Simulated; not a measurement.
## 1 ML Ni on Rh(111), hcp site, 2 substrate layers: exchange against strain, a fit and a prediction

How does one exchange coupling of 1 ML Ni on Rh(111), hcp site, 2 substrate layers follow strain? One row of the series is withheld as a test of the fit.

Method: PBE; plane-wave spin-polarised DFT, collinear, PAW, exchange couplings from one run's states; PAW set soft_1.

## Step 1: The structure

The cell holds 3 atoms: 2 Rh and 1 Ni. Its edges and angles: a = 2.684 Å, b = 2.684 Å, c = 18.257 Å, α = 90.0°, β = 90.0°, γ = 120.0°. pseudomorphic film on a typed substrate lattice, hard-sphere layer spacings, unrelaxed, 14 A of vacuum. Vacuum lies along c.

Structure file:

```cif
data_structure
_symmetry_space_group_name_H-M 'P 1'
_symmetry_Int_Tables_number 1
_cell_length_a 2.6840
_cell_length_b 2.6840
_cell_length_c 18.2567
_cell_angle_alpha 90.000
_cell_angle_beta 90.000
_cell_angle_gamma 120.000
_cell_volume 113.90
loop_
_atom_site_label
_atom_site_type_symbol
_atom_site_fract_x
_atom_site_fract_y
_atom_site_fract_z
_atom_site_occupancy
Rh1 Rh 0.00000 0.00000 0.38342 1
Rh2 Rh 0.66667 0.33333 0.50345 1
Ni3 Ni 0.00000 0.00000 0.61658 1
```

## Step 2: The reference run

Input file input.yaml:

```yaml
crystal:
  lattice:
    - [2.683965, 0.0, 0.0]
    - [-1.341983, 2.324382, 0.0]
    - [0.0, 0.0, 18.256736]
  atoms:
    - { symbol: Rh, position: [0.0, 0.0, 0.38342] }
    - { symbol: Rh, position: [0.666667, 0.333333, 0.503455] }
    - { symbol: Ni, position: [0.0, 0.0, 0.61658], spin: 0.8 }
magnetization:
  spin_polarized: true
kpoints:
  mp_grid: { grid: [14, 14, 1] }
  band_path:
    path:
      - [0.0, 0.0, 0.0]
      - [0.4999999665, -7.95e-08, 0.0]
      - [0.333333311, 0.3333332762, 0.0]
      - [0.0, 0.0, 0.0]
    npoints: 11
hamiltonian:
  xc: pbe
  pseudopotentials: { kind: paw, paw: { folder: soft_1 } }
scf:
  occupations: { method: fermi_dirac, width: 0.1 }
  lower_state_search: "off"
output:
  write_bands: true
  eigenstates:
    nscf_kmesh: { grid: [20, 20, 1] }
    top_band: c52
    exchange_couplings: { magnetic: [{ species: Ni }] }
checkpoint:
  read: ground.run
```

The run is started by

```sh
dft run input.yaml --threads 4 --pin off --max-ram 8192MiB --backend cpu --events-out ev --progress --plain --runs-dir out
```

Numbers of over 12 decimals in the logs are rounded to 6 here.

What it wrote:

```text
[...]
k-point 0 ↑: bands = [... 22 lower, 1.8664, 2.5533, 2.5533, 3.2306, 3.2306, 3.3939, 4.0002, 4.0002, ... 2 higher]
  k-point 1 ↑: bands = [... 22 lower, 1.9187, 2.4993, 2.5257, 2.8615, 3.2128, 3.4192, 3.9906, 4.0082, ... 2 higher]
  k-point 2 ↑: bands = [... 22 lower, 2.1035, 2.2529, 2.4881, 2.5253, 3.1788, 3.2031, 4.0219, 4.6400, ... 2 higher]
  k-point 23 ↓: bands = [... 22 lower, 2.6581, 3.6487, 3.7177, 3.8810, 4.2261, 8.6915, 9.3750, 10.8140, ... 2 higher]
[key lines of the parts left out:]
SCF converged after 3 iterations
Magnetization: 1.0770 μB (26.5385 up, 25.4615 down)
Free energy (F): -18643.940182 eV
Fermi energy:    3.813519 eV
```

The job ended after 2.9 min (4 threads of Arm Neoverse V1, shared host; peak memory 1.9 GiB; 11 min of CPU time).

The state is ferromagnetic, the couplings are taken by the formula for constrained moments, and E = −Σ J_ij e_i·e_j over ordered pairs of unit vectors. The series follows the Ni–Ni pairs at 2.68 Å that are the strongest in this run. The other runs scale the plane of the sheet and the atoms with it by 1 + ε, without relaxing, and converge the same order anew.

## Step 3: The series

| strain ε (%) | J (meV) | mean-field temperature (K) | largest moment (μB) | cheapest rotation on the mesh | gap |
| --- | --- | --- | --- | --- | --- |
| -4 | 6.351 | 306 | 0.69 | not negative | none |
| -2 | 6.662 | 306 | 0.72 | not negative | none |
| -1 | 6.847 | 307 | 0.74 | not negative | none |
| 0 | 7.065 | 308 | 0.75 | not negative | none |
| +1 | ? | ? | ? | ? | ? |
| +2 | 7.704 | 319 | 0.79 | not negative | none |
| +4 | 9.118 | 368 | 0.84 | not negative | none |

The cheapest rotation is the lowest energy of a small turn of the moments; a negative one marks a state that is not the lowest by its couplings. Wanted: J at strain ε = +1 %.

## Step 4: The fit

J is a net of several terms, and no law is assured; as a first guess try a power of the distance, |J| ∝ d^(−n), a straight line of ln|J| against ln(1 + ε): ln|J| = a + b ln(1 + ε), with n = −b.

| x = ln(1 + ε) | y = ln\|J\| | x − x̄ | y − ȳ | fit |
| --- | --- | --- | --- | --- |
| -0.04082 | 1.849 | -0.0388 | -0.131 | 1.809 |
| -0.02020 | 1.896 | -0.0182 | -0.0829 | 1.900 |
| -0.01005 | 1.924 | -0.00804 | -0.0555 | 1.944 |
| 0 | 1.955 | 0.00201 | -0.0242 | 1.988 |
| 0.01980 | 2.042 | 0.0218 | 0.0624 | 2.075 |
| 0.03922 | 2.210 | 0.0412 | 0.231 | 2.160 |

With x̄ = -0.002009 and ȳ = 1.979, least squares gives b = Σ(x − x̄)(y − ȳ)/Σ(x − x̄)² = 4.376 and a = ȳ − b x̄ = 1.988. At x = 0.009950 the line gives y = 2.032, so J = 7.63 meV.

## Step 5: What came out

```
J predicted by the fit                     : 7.63 meV
J of the withheld run                      : 7.34 meV
mean-field temperature of the withheld run : 312 K
largest moment of the withheld run         : 0.770 μB
its cheapest rotation and gap              : not negative, none
```

**Reading.** The fit predicts 7.63 meV, and the withheld run gave 7.34 meV: a miss of 3.9 %. The line holds the rows used within 5 % of J. The mean exponent is n = -4.4; between neighbouring rows it runs from -8.7 to -2.3. This coupling grows as the lattice expands, against what falling overlap alone would give. In 7 of the 7 runs the program gave no Tyablikov temperature (low dimensional).

To bear in mind: Computed site moments are counted inside spheres whose size follows the cell. Atoms were strained with the cell and not relaxed. Temperatures are mean-field values for classical spins, which lie above the model's own transition. The program's own search for lower states was off in the run that this rests on.

[Logs and program files are shortened in this print: banners, set-up blocks, solver, clock and traceback lines can be left out without a mark of their own.]

[Logs are printed without paths, hosts, clocks, repeated set-up lines and the standing remarks that a program may print on its own settings, such as how far it seeks lower states.]

[Hosts, paths, dates, database ids (printed as entryN), source tags and the programs' standing remarks are cut or masked in the printed files.]

[Where a cell is said to come from a database of computed structures, the database is the Materials Project.]
